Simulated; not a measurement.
# How settings change the result for generalised stacking fault on (110) of a LiCl-LiBr solid solution (56 atoms), part 2 of 2

One fixed geometry of generalised stacking fault on (110) of a LiCl-LiBr solid solution (56 atoms) is solved on a ladder of settings. A setting counts as converged where the r.m.s. difference of forces stays under 1 % of the r.m.s. force.

Kohn-Sham DFT, PBE, PAW (set soft_2), plane waves.

The cell: 28 Li, 10 Br and 18 Cl. The cell is under 6 Å thick along one periodic direction. The host structure and its lattice constant were typed by rule, without a check against the phase diagram.

So far. Step 3 (Γ point alone): Forces differ from the reference by 35 meV/Å r.m.s., 7.0 % of their size, far over a tolerance of 1 %; the energy by -26 meV/atom, the pressure by -0.64 GPa and the gap by -0.0079 eV. The setting is coarser than the default on purpose. Step 4 (Support functions medium): Forces differ from the reference by 0.13 meV/Å r.m.s., 0.026 % of their size, well within a tolerance of 1 %; the energy by -0.25 meV/atom.

**5. Cutoff 500 eV**

A higher cutoff tests whether the basis of the reference is converged. It goes from 420 to 500 eV.

This step: Kohn-Sham DFT, PBE, PAW (set soft_2), plane waves.

input.yaml reads:

```yaml
crystal:
  lattice:
    - [7.44767, 0.0, 0.0]
    - [0.0, 5.2663, 0.0]
    - [1.86192, 0.0, 26.26686]
  atoms:
    [... the 56 atom lines of step 2 ...]
kpoints:
  mp_grid: { grid: [2, 3, 1] }
hamiltonian:
  xc: pbe
scf:
  occupations: { method: gaussian, width: 0.025 }
output:
  forces: true
  stress: true
  populations: true
  dos:
    method: { smearing: { sigma: 0.1 } }
    de: 0.1
    projected: { site_lists: { Br: [Br], Cl: [Cl], Li: [Li] } }
  eigenvalues: true
basis:
  ecutwfc: "500 eV"
```

Command:

```
dft run input.yaml --threads 4 --pin off --max-ram 8192MiB --backend cpu --events-out ev --progress --plain --runs-dir out
```

Numbers of over 12 decimals in the logs are rounded to 6 here.

The program printed:

```text
[...]
Crystal: 56 atoms, lattice volume = 1030.230 Å³
Basis set: ecut = 500 eV, 26227 PW (Γ), exchange–correlation on 120×80×400 points (8 copies of the dense FFT grid, shifted against one another)
Bands: 196, of which v1, the nominal top of the filled ones, is band 140 counted from 1 (139 counted from 0)
Symmetry: 1 space group operations
[...]
k-points: 4 of 6 (time reversal used)
[...]
SCF iter   1: F=—  HF=-53087.937670 eV  |F-HF|=—  |Δ(HF+E_count)|=         —  Δρ=3.89e-4  dr2=7.31e-3  ethr=1.77e-3  ⟨swp⟩=8.8  Hψ=3872  notcnv=0  defer=126
[...]
SCF iter   6: F=—  HF=-53087.932890 eV  |F-HF|=—  |Δ(HF+E_count)|=   3.36e-7  Δρ=4.49e-6  dr2=4.54e-7  ethr=1.40e-9  ⟨swp⟩=2.0  Hψ=912  notcnv=0  defer=196
SCF iter   7: F=-53087.932890 eV  HF=-53087.932890 eV  |F-HF|=1.15e-8  |Δ(HF+E_count)|=   9.80e-8  Δρ=1.17e-6  dr2=2.55e-8  ethr=3.57e-11  ⟨swp⟩=25.0  Hψ=6174  notcnv=0
SCF 1 converged in 7 iterations: F = -53087.932890 eV  dr2 = 2.55e-8
[...]
SCF converged after 7 iterations
Free energy (F): -53087.932890 eV
[...]
Internal energy: -53087.932890 eV  (E = F + TS)
E sigma→0 (E₀):  -53087.932890 eV
Fermi energy:    4.827127 eV
[...]
Σ components = -53087.932890   (vs F -53087.932890, Δ=0.00e0)
--- Forces (eV/Å), atoms counted from 1 ---
  atom   1  Li     0.01280002     0.00040844    -2.41330881
  atom   2  Br     0.03372255    -0.01337267     2.31103591
  atom   3  Li     0.00112219     0.00754862     0.17848201
  atom   4  Cl     0.08287473    -0.01449275     0.02132459
[...]
atom  56  Br     0.00160543    -0.03442806    -2.68415033
  max |Σ_I F_I| component: 5.85e-6 eV/Å
--- Stress (GPa, compression-positive) ---
        0.654112      -0.003775       0.006996
       -0.003775       0.787764       0.001640
        0.006996       0.001640       2.798985
  P = ⅓ Tr σ = 1.4136 GPa (14.136 kbar)
--- Band table (eV) ---
[...]
--- Löwdin populations: 56 sites ---
  site symbol       q [e]
     0     Li      2.3224
     1     Br      7.5623
     2     Li      2.3400
[...]
55     Br      7.5617
  spilling = 0.006227 (of n_electrons = 280.000000)
```

Elapsed: 20 s, on 4 threads of AMD EPYC 9R45, shared host; peak memory 3.8 GiB; 64 s of CPU time.

Forces differ from the reference by 0.019 meV/Å r.m.s., 0.0038 % of their size, well within a tolerance of 1 %; the energy by -0.15 meV/atom.

**6. RPW86 exchange with PBE correlation+rVV10**

The model changes to rPW86 exchange with PBE correlation+rVV10: the semilocal functional is swapped along with the treatment of dispersion, so the differences belong to both.

This step: Kohn-Sham DFT, rPW86 exchange with PBE correlation+rVV10, PAW (set soft_2), plane waves.

input.yaml, the sections that differ from step 5:

```yaml
hamiltonian:
  xc: { exchange: rpw86, correlation: pbe }
  dispersion: rvv10
output:
  forces: true
  stress: true
  populations: intrinsic
  dos:
    method: { smearing: { sigma: 0.08 } }
    de: 0.1
    projected: { site_lists: { Br: [Br], Cl: [Cl], Li: [Li] } }
  eigenvalues: true
# crystal, kpoints, scf: as in step 5
# basis: removed
```

The program printed:

```text
[...]
Crystal: 56 atoms, lattice volume = 1030.230 Å³
Basis set: ecut = 420 eV, 20201 PW (Γ), exchange–correlation on 120×80×400 points (8 copies of the dense FFT grid, shifted against one another)
Bands: 196, of which v1, the nominal top of the filled ones, is band 140 counted from 1 (139 counted from 0)
Symmetry: 1 space group operations
[...]
k-points: 4 of 6 (time reversal used)
[...]
rVV10 density: all electrons in the spheres
[...]
SCF iter   1: F=—  HF=-53686.032104 eV  |F-HF|=—  |Δ(HF+E_count)|=         —  Δρ=2.26e-3  dr2=5.71e-2  ethr=1.77e-3  ⟨swp⟩=8.0  Hψ=3731  notcnv=0  defer=128
[...]
SCF iter   7: F=—  HF=-53686.022530 eV  |F-HF|=—  |Δ(HF+E_count)|=   6.38e-7  Δρ=2.27e-6  dr2=2.21e-7  ethr=6.73e-10  ⟨swp⟩=2.0  Hψ=918  notcnv=0  defer=200
SCF iter   8: F=-53686.022530 eV  HF=-53686.022530 eV  |F-HF|=3.35e-9  |Δ(HF+E_count)|=   6.23e-8  Δρ=5.04e-7  dr2=5.93e-9  ethr=3.57e-11  ⟨swp⟩=23.2  Hψ=5833  notcnv=0
SCF 1 converged in 8 iterations: F = -53686.022530 eV  dr2 = 5.93e-9
[...]
SCF converged after 8 iterations
Free energy (F): -53686.022530 eV
[...]
Internal energy: -53686.022530 eV  (E = F + TS)
E sigma→0 (E₀):  -53686.022530 eV
Fermi energy:    4.715003 eV
[...]
Σ components = -53686.022530   (vs F -53686.022530, Δ=0.00e0)
--- Forces (eV/Å), atoms counted from 1 ---
  atom   1  Li     0.01221616     0.00060954    -2.45312082
  atom   2  Br     0.04417016    -0.01328115     2.32624603
  atom   3  Li     0.00174770     0.00672227     0.19291246
  atom   4  Cl     0.09610646    -0.01605609     0.02996858
[...]
atom  56  Br     0.00088705    -0.03497281    -2.72102407
  max |Σ_I F_I| component: 2.19e-3 eV/Å
--- Stress (GPa, compression-positive) ---
       -0.066373      -0.004346       0.006381
       -0.004346       0.170458       0.001837
        0.006378       0.001837       2.161187
  P = ⅓ Tr σ = 0.7551 GPa (7.551 kbar)
--- Band table (eV) ---
[...]
--- intrinsic populations: 56 sites ---
  site symbol       q [e]
     0     Li      2.3311
     1     Br      7.6222
     2     Li      2.3462
[...]
55     Br      7.6241
  spilling = 0.000000 (of n_electrons = 280.000000)
```

Elapsed: 21 s, on 4 threads; peak memory 3.3 GiB.

Keys that differ from the reference: hamiltonian.dispersion = "rvv10", hamiltonian.xc removed, hamiltonian.xc.correlation = "pbe" and hamiltonian.xc.exchange = "rpw86".

Forces differ from the reference by 9.8 meV/Å r.m.s., 1.9 % of their size; the pressure by -0.66 GPa and the gap by -0.26 eV.

**7. What each setting buys**

Each row is set against the plane-wave reference (Kohn-Sham DFT, PBE, PAW (set soft_2), plane waves; r.m.s. force component 0.504 eV/Å). Energies are set beside the reference only for runs with its functional, potentials and electron count. The program adds a Pulay correction for the finite basis to its stress, so pressure follows the cutoff otherwise than in a code without one. Times are for 4 threads of AMD EPYC 9R45, shared host. The reference's time includes the DOS and grids, which some other runs skip.

| run | Δ force, r.m.s. (meV/Å) | share of r.m.s. force (%) | Δ energy (meV/atom) | Δ pressure (GPa) | Δ gap (eV) | cycles | time | host memory (GiB) |
| --- | --- | --- | --- | --- | --- | --- | --- | --- |
| reference | - | - | - | - | - | 7 | 17 s | 3.0 |
| Γ point alone | 35.4 | 7.03 | -25.5 | -0.644 | -0.0079 | 7 | 2.6 s | 1.0 |
| support functions medium | 0.132 | 0.0261 | -0.250 | 0.0012 | 8.0e-4 | 17 | 46 s | 1.6 |
| cutoff 500 eV | 0.019 | 0.0038 | -0.154 | -5.0e-4 | 0 | 7 | 20 s | 3.8 |
| rPW86 exchange with PBE correlation+rVV10 | 9.81 | 1.95 | - | -0.659 | -0.263 | 8 | 21 s | 3.3 |

**8. The reference in detail**

The comparisons rest on this run, so its electronic structure is set out here.

Neighbours are counted within 3.06 Å (Li-Cl), 3.02 Å (Li-Br).

Length of the force by element and coordination:

| element | coordination | atoms | mean length of the force (eV/Å) | spread | least | most |
| --- | --- | --- | --- | --- | --- | --- |
| Br | all | 10 | 0.824 | 1.14 | 0.0235 | 2.68 |
| Br | 5 | 3 | 2.56 | 0.174 | 2.31 | 2.68 |
| Br | 6 | 7 | 0.0814 | 0.0393 | 0.0235 | 0.157 |
| Cl | all | 18 | 0.150 | 0.327 | 0.027 | 1.49 |
| Cl | 5 | 1 | 1.49 | 0 | 1.49 | 1.49 |
| Cl | 6 | 17 | 0.0714 | 0.0358 | 0.027 | 0.172 |
| Li | all | 28 | 0.449 | 0.729 | 0.0108 | 2.59 |
| Li | 5 | 4 | 2.13 | 0.610 | 1.08 | 2.59 |
| Li | 6 | 24 | 0.168 | 0.0927 | 0.0108 | 0.277 |

Löwdin charges by element and coordination (they lack the spilled electrons, 0.031 e an atom on average):

| element | coordination | atoms | mean charge (e) | spread | least | most |
| --- | --- | --- | --- | --- | --- | --- |
| Br | all | 10 | -0.549 | 0.0096 | -0.566 | -0.539 |
| Br | 5 | 3 | -0.563 | 0.0019 | -0.566 | -0.562 |
| Br | 6 | 7 | -0.543 | 0.002 | -0.546 | -0.539 |
| Cl | all | 18 | -0.629 | 0.0043 | -0.645 | -0.625 |
| Cl | 5 | 1 | -0.645 | 0 | -0.645 | -0.645 |
| Cl | 6 | 17 | -0.628 | 0.0019 | -0.632 | -0.625 |
| Li | all | 28 | 0.663 | 0.0141 | 0.628 | 0.686 |
| Li | 5 | 4 | 0.662 | 0.0119 | 0.645 | 0.678 |
| Li | 6 | 24 | 0.663 | 0.0144 | 0.628 | 0.686 |

States in the cell by windows of 1 eV, zero at the Fermi level; the larger projections on atomic orbitals stand beside the total:

| from (eV) | to (eV) | total | Cl p | Br p | Li s | Cl s | Br s |
| --- | --- | --- | --- | --- | --- | --- | --- |
| -18 | -17 | 0.0 | 0.0 | 0.0 | 0.0 | 0.0 | 0.0 |
| -17 | -16 | 22.8 | 0.0 | 0.0 | 3.4 | 13.0 | 6.3 |
| -16 | -15 | 33.2 | 0.0 | 0.0 | 1.1 | 20.4 | 11.6 |
| -15 | -7 | 0.0 | 0.0 | 0.0 | 0.0 | 0.0 | 0.0 |
| -7 | -6 | 1.0 | 0.5 | 0.5 | 0.1 | 0.0 | 0.0 |
| -6 | -5 | 48.1 | 27.9 | 15.7 | 3.7 | 0.2 | 0.2 |
| -5 | -4 | 54.5 | 38.0 | 14.2 | 1.3 | 0.2 | 0.2 |
| -4 | -3 | 60.8 | 36.1 | 23.9 | 0.2 | 0.0 | 0.0 |
| -3 | -2 | 3.6 | 0.7 | 2.8 | 0.0 | 0.0 | 0.0 |
| -2 | 2 | 0.0 | 0.0 | 0.0 | 0.0 | 0.0 | 0.0 |
| 2 | 3 | 0.6 | 0.0 | 0.0 | 0.3 | 0.1 | 0.1 |
| 3 | 4 | 14.0 | 0.4 | 0.3 | 5.0 | 0.7 | 0.5 |
| 4 | 5 | 35.3 | 0.8 | 0.4 | 12.6 | 0.7 | 0.5 |

The stored curve holds about 224 of the 280 electrons; the rest, give or take the few that broadening carries across the Fermi level, lie in deeper levels below its range.

The levels nearest the highest filled one (over half full), pooled over k-points and spins:

| level less the highest filled one (eV) | occupation |
| --- | --- |
| -0.235 | 2 |
| -0.208 | 2 |
| -0.194 | 2 |
| -0.182 | 2 |
| -0.162 | 2 |
| 0 | 2 |
| 5.33 | 0 |
| 5.73 | 0 |
| 5.80 | 0 |
| 5.87 | 0 |
| 6.09 | 0 |
| 6.12 | 0 |

Electrostatic potential energy in the ca plane at fractional y = 0.000, with atoms of Li and Br and Cl within 0.2 Å of it. With pseudopotentials it is smooth inside the atoms' cores, unlike the true potential.

Ten even steps from '0' (-47 eV) to '9' (8 eV), each cell a mean:
```
97668999999988999888999999864589999973015999
96336899999754699999987789999999999998668999
96336899999632589999974358999998767999999988
98768999999854689999974248999998424899999864
99999998899987899999986568999998424799999852
89999964369999998778998889999999767899999863
89999830027999996224899999866799999999899987
89999830017999984001699999620279999985468999
99999962138999984001699999400059999961016999
99899997789999997424899999610169999950004999
97668999999988999888999999864589999972026999
96336999999754799999987789999999999997678999
96336999999632589999974358999998767999999988
98768999999754689999974248999998434899999864
99999998899987899999986568999998424799999852
89999963369999998778998889999999756899999864
79999830027999996214899999866799989999899987
89999830017999984001699999610279999985458999
99999962148999984001699999400059999961015999
99899997789999997424899999510169999960004899
```
Columns run along c (16.0 Å, from fractional 0.39 to 1.00 of the cell; values clipped at the 3rd and 97th percentile), rows up along a (7.4 Å). Atoms in or near the plane, at fractional coordinates: Li at (0.99, 0.75), Li at (0.43, 0.89), Cl at (0.50, 0.63), Li at (0.57, 0.86), Cl at (0.64, 0.59), Li at (0.71, 0.82), Cl at (0.78, 0.56), Li at (0.85, 0.79), Cl at (0.92, 0.52), Li at (0.99, 0.25), Li at (0.42, 0.39), Cl at (0.50, 0.13), Li at (0.57, 0.36), Cl at (0.64, 0.09) and more.

Valence density in the ca plane at fractional y = 0.000, with atoms of Li and Br and Cl within 0.2 Å of it. It is the smooth field of the valence electrons, not physical close to the nuclei.

Values in e/Å³, 11 rows by 16 columns, each cell a mean:
```
0.0 0.1 0.1 2.9 1.0 0.1 0.1 4.0 0.2 0.1 0.2 2.1 0.1 0.2 0.4 0.5
0.2 0.6 0.5 0.1 0.1 0.3 0.2 0.8 0.1 0.1 0.2 2.6 0.1 0.1 1.7 2.5
1.5 0.9 0.8 0.2 0.3 1.4 0.8 0.1 0.4 1.1 0.3 0.1 0.4 0.5 0.1 0.2
0.4 0.9 0.9 0.1 0.4 1.2 1.0 0.1 0.8 1.1 0.6 0.1 1.1 1.2 0.2 0.1
0.0 0.3 0.3 0.1 0.1 0.8 0.4 0.1 0.4 1.3 0.4 0.1 1.0 1.3 0.3 0.2
0.0 0.1 0.1 2.9 0.8 0.1 0.1 1.7 0.1 0.2 0.1 0.3 0.3 0.5 0.1 0.1
0.1 0.3 0.2 1.0 0.3 0.1 0.1 3.2 0.2 0.1 0.4 3.9 0.1 0.1 1.3 1.8
0.9 0.9 0.8 0.1 0.2 0.9 0.4 0.1 0.2 0.5 0.2 0.5 0.1 0.2 0.8 1.3
1.2 0.9 0.8 0.2 0.4 1.1 1.0 0.1 0.6 0.9 0.5 0.1 0.8 1.1 0.2 0.1
0.1 0.6 0.7 0.1 0.2 1.3 0.8 0.1 0.6 0.8 0.5 0.1 1.1 1.1 0.3 0.2
0.0 0.1 0.1 1.0 0.3 0.3 0.2 0.2 0.3 0.7 0.2 0.1 0.6 1.1 0.2 0.1
```
Columns run along c (16.0 Å, from fractional 0.00 to 0.61 of the cell), rows up along a (7.4 Å). Atoms in or near the plane, at fractional coordinates: Br at (0.07, 0.73), Li at (0.14, 0.96), Cl at (0.21, 0.70), Li at (0.28, 0.93), Cl at (0.35, 0.66), Li at (0.43, 0.89), Cl at (0.50, 0.63), Li at (0.57, 0.86), Br at (0.07, 0.23), Li at (0.14, 0.46), Cl at (0.21, 0.20), Li at (0.28, 0.43), Br at (0.35, 0.16), Li at (0.42, 0.39) and more.

Mean Löwdin charges: Br -0.55, Cl -0.63, Li +0.66 e (they miss 0.62 % of the electrons, so they add up to more than the cell's charge).

**9. Structure statistics**

These statistics describe the geometry on which the runs were made.

Density 2.63 g/cm³, 18.40 Å³ an atom.

g(r), total and by pair (bins of 0.2 Å):

| r (Å) | total | Li-Li | Li-Cl | Li-Br | Cl-Cl | Cl-Br | Br-Br |
| --- | --- | --- | --- | --- | --- | --- | --- |
| 2.00 | 0.24 | 0.00 | 0.19 | 1.02 | 0.00 | 0.00 | 0.00 |
| 2.20 | 0.00 | 0.00 | 0.00 | 0.00 | 0.00 | 0.00 | 0.00 |
| 2.40 | 0.00 | 0.00 | 0.00 | 0.00 | 0.00 | 0.00 | 0.00 |
| 2.60 | 6.05 | 0.00 | 12.45 | 11.45 | 0.00 | 0.00 | 0.00 |
| 2.80 | 0.00 | 0.00 | 0.00 | 0.00 | 0.00 | 0.00 | 0.00 |
| 3.00 | 0.00 | 0.00 | 0.00 | 0.00 | 0.00 | 0.00 | 0.00 |
| 3.20 | 0.00 | 0.00 | 0.00 | 0.00 | 0.00 | 0.00 | 0.00 |
| 3.40 | 0.19 | 0.38 | 0.00 | 0.00 | 0.00 | 0.40 | 1.49 |
| 3.60 | 0.35 | 0.46 | 0.00 | 0.00 | 0.75 | 1.18 | 0.60 |
| 3.80 | 5.55 | 11.30 | 0.00 | 0.00 | 12.05 | 10.00 | 10.05 |
| 4.00 | 0.00 | 0.00 | 0.00 | 0.00 | 0.00 | 0.00 | 0.00 |
| 4.20 | 0.12 | 0.00 | 0.09 | 0.48 | 0.00 | 0.00 | 0.00 |
| 4.40 | 0.22 | 0.44 | 0.00 | 0.00 | 0.14 | 0.72 | 0.44 |
| 4.60 | 2.61 | 0.00 | 5.30 | 5.05 | 0.00 | 0.00 | 0.00 |
| 4.80 | 0.00 | 0.00 | 0.00 | 0.00 | 0.00 | 0.00 | 0.00 |
| 5.00 | 0.42 | 0.33 | 0.38 | 0.74 | 0.00 | 0.36 | 1.31 |
| 5.20 | 1.49 | 2.82 | 0.12 | 0.17 | 3.27 | 2.29 | 3.54 |
| 5.40 | 0.01 | 0.04 | 0.00 | 0.00 | 0.00 | 0.00 | 0.00 |
| 5.60 | 0.07 | 0.00 | 0.05 | 0.27 | 0.00 | 0.00 | 0.00 |
| 5.80 | 3.76 | 0.00 | 7.97 | 6.78 | 0.00 | 0.00 | 0.00 |
| 6.00 | 0.81 | 0.00 | 1.53 | 1.75 | 0.00 | 0.00 | 0.00 |
| 6.20 | 0.00 | 0.00 | 0.00 | 0.00 | 0.00 | 0.00 | 0.00 |
| 6.40 | 3.88 | 7.76 | 0.00 | 0.00 | 8.05 | 7.79 | 6.70 |
| 6.60 | 0.00 | 0.00 | 0.00 | 0.00 | 0.00 | 0.00 | 0.00 |
| 6.80 | 0.47 | 0.54 | 0.28 | 0.63 | 0.16 | 0.88 | 0.53 |
| 7.00 | 0.02 | 0.00 | 0.03 | 0.06 | 0.00 | 0.00 | 0.00 |
| 7.20 | 0.01 | 0.00 | 0.02 | 0.03 | 0.00 | 0.00 | 0.00 |
| 7.40 | 1.74 | 3.18 | 0.23 | 0.41 | 3.30 | 3.04 | 3.27 |

Bonds by pair of elements; cutoffs follow the first minimum of g(r), held within bounds set by covalent radii, and pairs that aren't listed don't count as bonded:

| pair A-B | cutoff (Å) | bonds | mean length (Å) | spread (Å) | shortest (Å) | B about A | A about B |
| --- | --- | --- | --- | --- | --- | --- | --- |
| Li-Cl | 3.06 | 107 | 2.63 | 0.055 | 2.08 | 3.82 | 5.94 |
| Li-Br | 3.02 | 57 | 2.60 | 0.129 | 2.05 | 2.04 | 5.7 |

How many atoms have how many bonded neighbours:

| element | mean | 5 | 6 |
| --- | --- | --- | --- |
| Br | 5.7 | 3 | 7 |
| Cl | 5.94 | 1 | 17 |
| Li | 5.86 | 4 | 24 |

With the cutoffs above, 70 % of Br atoms have 6, 94 % of Cl atoms have 6 and 86 % of Li atoms have 6 bonded neighbours.

A closer look about Cl42, which has 5 bonded neighbours where the commonest count for Cl is 6: 15 atoms, nearest first, numbered in the order of the input, with positions taken from that point.

| atom | x | y | z | distance (Å) | bonds | Löwdin charge (e) | Fx | Fy | Fz (eV/Å) |
| --- | --- | --- | --- | --- | --- | --- | --- | --- | --- |
| Cl42 | 0.00 | 0.00 | 0.00 | 0.00 | 5 | -0.65 | -0.03 | -0.02 | -1.49 |
| Li43 | 0.00 | 0.01 | 2.08 | 2.08 | 5 | 0.67 | 0.13 | -0.01 | 1.07 |
| Li41 | 1.84 | 0.00 | -1.85 | 2.61 | 6 | 0.66 | -0.23 | 0.00 | 0.08 |
| Li1 | 0.00 | -2.63 | 0.01 | 2.63 | 5 | 0.68 | 0.01 | 0.00 | -2.41 |
| Li1 | 0.00 | 2.64 | 0.01 | 2.64 | 5 | 0.68 | 0.01 | 0.00 | -2.41 |
| Li55 | -1.88 | -0.02 | -1.86 | 2.64 | 6 | 0.66 | 0.24 | 0.01 | 0.07 |
| Br2 | -0.01 | -2.63 | 2.08 | 3.36 | 5 | -0.56 | 0.03 | -0.01 | 2.31 |
| Br2 | -0.01 | 2.64 | 2.08 | 3.36 | 5 | -0.56 | 0.03 | -0.01 | 2.31 |
| Cl28 | 1.85 | 2.61 | -1.84 | 3.69 | 6 | -0.63 | -0.06 | 0.07 | 0.10 |
| Cl40 | 0.00 | -0.01 | -3.70 | 3.70 | 6 | -0.63 | -0.02 | -0.01 | -0.03 |
| Br56 | 3.71 | 0.02 | 0.02 | 3.71 | 5 | -0.56 | 0.00 | -0.03 | -2.68 |
| Cl28 | 1.85 | -2.66 | -1.84 | 3.73 | 6 | -0.63 | -0.06 | 0.07 | 0.10 |
| Cl14 | -1.87 | -2.63 | -1.87 | 3.74 | 6 | -0.63 | 0.06 | 0.01 | 0.16 |
| Cl14 | -1.87 | 2.63 | -1.87 | 3.74 | 6 | -0.63 | 0.06 | 0.01 | 0.16 |
| Br56 | -3.74 | 0.02 | 0.02 | 3.74 | 5 | -0.56 | 0.00 | -0.03 | -2.68 |

The column of bonds counts only the pairs Li-Cl within 3.06 Å, Li-Br within 3.02 Å; other neighbours, such as metal atoms beside each other in a compound, aren't counted, and periodic images can show an atom twice.

**10. Outcome**

```json
{
  "free energy per atom": "-947.9986 eV/atom",
  "density": "2.63 g/cm³",
  "pressure": "1.414 GPa",
  "r.m.s. force component": "0.5037 eV/Å",
  "gap (highest filled to lowest empty level)": "5.327 eV",
  "wall time of the 5 DFT runs": "1.8 min"
}
```

What this shows: Tightening the reference moves its forces by 0.0038 % with a cutoff of 500 eV, within the tolerance. No finished run tests a denser k-mesh on its own, so convergence there is open. Of the other numerical variants, support functions medium (0.026 %) stays within 1 % of the reference; Γ point alone (7.0 %) lies over 1 %. The change to rPW86 exchange with PBE correlation+rVV10 moves the forces by 9.8 meV/Å r.m.s. (1.9 %). At 56 atoms the run with support functions medium takes roughly 2.8 times the time of plane waves (whose run also made extra analyses, so the like-for-like ratio is larger), in 17 SCF cycles against 7. Differences between support functions and plane waves include what basis error the plane-wave run still has.

Between filled and empty levels lie 5.33 eV on the run's k-points; the mesh holds the band edges only if they fold onto it, so the gap at this level can be narrower or closed, while semilocal functionals tend to narrow gaps against experiment. With the cutoffs above, 70 % of Br atoms have 6, 94 % of Cl atoms have 6 and 86 % of Li atoms have 6 bonded neighbours.

Caveats: The geometry was built by rule, was displaced at random and isn't relaxed at this level: its force components are 0.50 eV/Å r.m.s.

[Logs are printed without paths, hosts, clocks, repeated set-up lines and the standing remarks that a program may print on its own settings, such as how far it seeks lower states.]

[Hosts, paths, dates, database ids (printed as entryN), source tags and the programs' standing remarks are cut or masked in the printed files.]
